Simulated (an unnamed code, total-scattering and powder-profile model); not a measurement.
## A powder scan of CdH2S2

Simulated profile: kinematic lines, pseudo-Voigt shape with a Gaussian part from the instrument and a Lorentzian part 0.9λ/(D cos θ) + 4ε tan θ from the sample; no absorption or asymmetry.

Set-up: Cu Kα1+Kα2 X-rays, λ = 1.5406 Å (Kα1); 10° to 75° in steps of 0.02°; instrument width H² = U tan²θ + V tan θ + W with U = 0.0123, V = -0.00573, W = 0.0106 deg²; strongest peak 30000 counts, Poisson noise, background 1 % of it at low angle. The phase is pure CdH2S2. The structure is made up (other elements in a known structure type) and was relaxed with DFT (PBEsol) in that symmetry; it need not be stable. Peaks picked from the smoothed scan:

```tsv
2θ (°)	height	FWHM (°)
15.664	100.0	0.121
24.924	33.5	0.140
29.567	97.2	0.155
31.614	2.5	0.169
40.663	44.1	0.188
43.876	25.5	0.201
46.861	19.1	0.206
48.219	1.1	0.229
51.118	2.9	0.230
53.788	10.6	0.237
55.033	14.0	0.248
61.348	8.6	0.268
66.000	1.3	0.278
67.213	1.8	0.285
69.589	1.7	0.196
71.828	7.0	0.358
72.886	4.0	0.189
```

Picked widths are read at half the prominence, so those of peaks with close neighbours or at the end of the range are artefacts. Each line has a Kα2 partner, which isn't picked apart here.

Q: What cell do the peaks give, and how far can it be trusted?

On hexagonal axes (1/d² = 4(h² + hk + k²)/(3a²) + l²/c²) the peaks free of neighbours at other d are 15.664° = 001, 24.924° = 100, 29.567° = 011, 31.614° = 002, 40.663° = 012, 43.876° = 110, 46.861° = 111, 51.118° = 200, 53.788° = 201, 61.348° = 202, 66.000° = 004, 67.213° = 113, 69.589° = 210, 72.886° = 023. Least squares on the picked positions gives a = 4.1238 Å, c = 5.6573 Å, r.m.s. 0.0077° in 2θ. The other picked peaks are weak, overlap or lie at the end of the range, and are left out of the fit. Where Kα1 and Kα2 aren't resolved the maximum lies above the Kα1 position, which biases the cell low.

The simulation used a = 4.1243 Å, c = 5.6571 Å in P-3m1, with microstrain 0.0005; 19 lines above 0.2 % of the strongest lie in the range and 17 maxima were picked. The fitted edges miss the true ones by up to 0.0005 Å.

In the true structure no condition holds for general hkl: the lattice is primitive. The space group sets no further condition on zones or rows. Absences alone leave P3, P-3, P312, P321, P3m1, P31m, P-31m, P-3m1, P6, P-6, P6/m, P622, P6mm, P-6m2, P-62m and P6/mmm; intensities must choose among them.

Cost of the run (unnamed code, cell relaxation, PBEsol, CdH2S2, 5 atoms, k-mesh 8×8×5, cutoff 420 eV): 6.7 s of wall time on 4 threads of Arm Neoverse V2, shared host.

[Logs are printed without paths, hosts, clocks, repeated set-up lines and the standing remarks that a program may print on its own settings, such as how far it seeks lower states.]

[A formula made up here can match a known compound.]
